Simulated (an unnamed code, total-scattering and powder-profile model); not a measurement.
# The PDF of InFeF3

Space group Cm (no. 8), a = 5.8432 Å, b = 5.8434 Å, c = 4.1360 Å, β = 90.09°.

```
site  atom       x       y       z
  2a    In  0.0026       0  0.9857
  2a    Fe  0.5024       0  0.4856
  4b     F  0.2524  0.7500  0.4856
  2a     F  0.5023       0  0.9856
```

A made-up structure: cell and coordinates come from a PBEsol relaxation of a made-up starting structure.

Simulated PDF in the usual small-box form: Gaussian pair peaks weighted by bi bj/⟨b⟩² (atomic numbers for X-rays), the baseline −4πρ₀r, resolution damping and a Fourier cut at Qmax. Settings: X-ray weights (bi = Z), Uiso In 0.01, Fe 0.0114, F 0.0155 Å², Qmax 25 Å⁻¹, Qdamp 0.02 Å⁻¹, Qbroad 0 Å⁻¹, δ₂ 2.5 Å², r up to 12.0 Å.

Predict G(r) up to 12 Å.

| maximum (Å) | G (Å⁻²) | heaviest pairs near it |
| --- | --- | --- |
| 2.06 | 0.6 | Fe–F 2.067 Å, 6 per Fe on average |
| 2.92 | 3.4 | In–F 2.923 Å, 12 per In on average; F–F 2.923 Å, 8 per F on average |
| 3.58 | 5.1 | In–Fe 3.579 Å, 8 per In on average |
| 4.13 | 3.2 | In–In 4.133 Å, 6 per In on average; Fe–Fe 4.133 Å, 6 per Fe on average |

Weights bi bj/⟨b⟩² an atom pair: In–In 5.77, In–Fe 3.06, In–F 1.06, Fe–Fe 1.62, Fe–F 0.56, F–F 0.19.

Maxima of clear prominence from the shortest distance on, r in Å (G in Å⁻²): 2.06 (0.6), 2.92 (3.4), 3.58 (5.1), 4.13 (3.2), 5.05 (1.7), 5.85 (4.3), 6.85 (7.0), 7.71 (1.4), 9.17 (7.4), 10.14 (2.6), 10.66 (5.7), 11.25 (-2.4).

r (Å), G (Å⁻²) and a bar:
```
     0.90      -0.80 ##########
     1.05      -0.93 ##########
     1.20      -1.06 #########
     1.35      -1.21 #########
     1.50      -1.33 #########
     1.65      -1.47 #########
     1.80      -1.50 ########
     2.10       0.47 #############
     2.25      -1.46 #########
     2.40      -2.10 #######
     2.55      -2.12 #######
     2.70      -0.82 ##########
     2.85       2.69 ###################
     3.00       2.46 ##################
     3.15      -1.26 #########
     3.30      -1.94 #######
     3.45       2.05 #################
     3.60       5.00 ########################
     3.75       0.37 #############
     3.90      -1.52 ########
     4.05       2.07 #################
     4.35      -1.36 #########
     4.50      -1.59 ########
     4.65      -0.98 ##########
     4.80      -1.28 #########
     4.95       0.63 ##############
     5.10       1.46 ################
     5.25      -1.73 ########
     5.40      -4.15 ##
     5.55      -3.86 ###
     5.70       0.38 #############
     5.85       4.33 #######################
     6.00       0.96 ##############
     6.15      -1.73 ########
     6.30      -1.77 ########
     6.60       0.96 ##############
     6.75       5.07 ########################
     6.90       6.48 ############################
     7.05       2.19 #################
     7.20      -0.40 ###########
     7.35      -2.56 ######
     7.50      -1.98 #######
     7.65       0.88 ##############
     7.80       0.39 #############
     7.95      -3.66 ###
     8.10      -4.87 
     8.25      -3.25 ####
     8.40      -2.61 ######
     8.55      -1.97 #######
     8.85       2.23 ##################
     9.00       5.54 ##########################
     9.15       7.37 ##############################
     9.30       5.20 #########################
     9.45      -0.54 ###########
     9.60      -3.28 ####
     9.75      -4.65 #
     9.90      -4.15 ##
    10.05       0.91 ##############
    10.20       2.12 #################
    10.35       0.01 ############
    10.50       2.79 ###################
    10.65       5.71 ##########################
    10.80       2.27 ##################
    11.10      -3.72 ###
    11.25      -2.36 ######
    11.40      -3.86 ###
    11.55      -4.97 
    11.70      -3.70 ###
    11.85      -3.02 #####
    12.00       0.29 #############
```

Measured cost: 2.5 min on 4 threads of Arm Neoverse V2, shared host (unnamed code, cell relaxation, PBEsol, spin-polarised, InFeF3, 5 atoms, k-mesh 7×7×7, cutoff 420 eV).

[Logs are printed without paths, hosts, clocks, repeated set-up lines and the standing remarks that a program may print on its own settings, such as how far it seeks lower states.]

[A formula made up here can match a known compound.]
